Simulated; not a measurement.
Computed results, one entry a study. Some values are withheld and marked by numbers in brackets.

H-SiC-H chair bilayer (AB) in a perpendicular field. The cell holds 8 atoms: 4 H, 2 C and 2 Si. Cell: a = 3.093 Å, b = 3.093 Å, c = 25.907 Å, α = 90.0°, β = 90.0°, γ = 120.0°. Regions: layer 1: H-SiC-H chair, 4 atoms (2 H, 1 C and 1 Si); layer 2: H-SiC-H chair, 4 atoms (2 H, 1 C and 1 Si). Vacuum lies along c. The calculation used plane-wave DFT, PBEsol-D3(BJ), built-in PAW (set soft_1); PAW set soft_1 (and 11 further levels or steps), with cutoff 420 eV, 18×18×1 k-mesh, smearing width 0.05 eV, 2 layers, stack H-SiC-H chair bilayer (AB), PAW set soft 1 in one of its runs. The gap without field is 2.17 eV, the ionisation energy, upper face is 6.24 eV and the electron affinity, upper face is 4.07 eV. The step between the vacuum levels is [1], the equivalent conductor thickness, atoms held is 6.77 Å and the equivalent conductor thickness, atoms relaxed is 7.00 Å. The equivalent conductor thickness, LDA is 6.82 Å. The equivalent conductor thickness, PBE is 6.72 Å, the equivalent conductor thickness, r2SCAN is 6.62 Å and the equivalent conductor thickness, HSE06 is 6.57 Å. It took 19 runs, 9.8 min in all on 4 threads of Intel Xeon Platinum 8175M at 2.50GHz (Skylake/Cascade Lake), shared host (the runs of this entry). The program's warnings: xc potential rough in thin density. Across the functionals the thickness runs from 6.57 to 6.82 Å; those runs use a coarser k-mesh, so they are to be compared with each other. Semilocal functionals give gaps that are too small, and excitons are not included.

Fill in the bracketed values.

[1] step between the vacuum levels (H-SiC-H chair bilayer, AB): 3.43 eV. The two faces differ: the vacuum level above lies 3.43 eV higher than the one below.

[Hosts, paths, dates, database ids (printed as entryN), source tags and the programs' standing remarks are cut or masked in the printed files.]

[Maps of the electrostatic potential energy from the program leave out the sawtooth potential of an applied field or a dipole correction, so their vacuum need not be flat; planar profiles and work functions include it.]
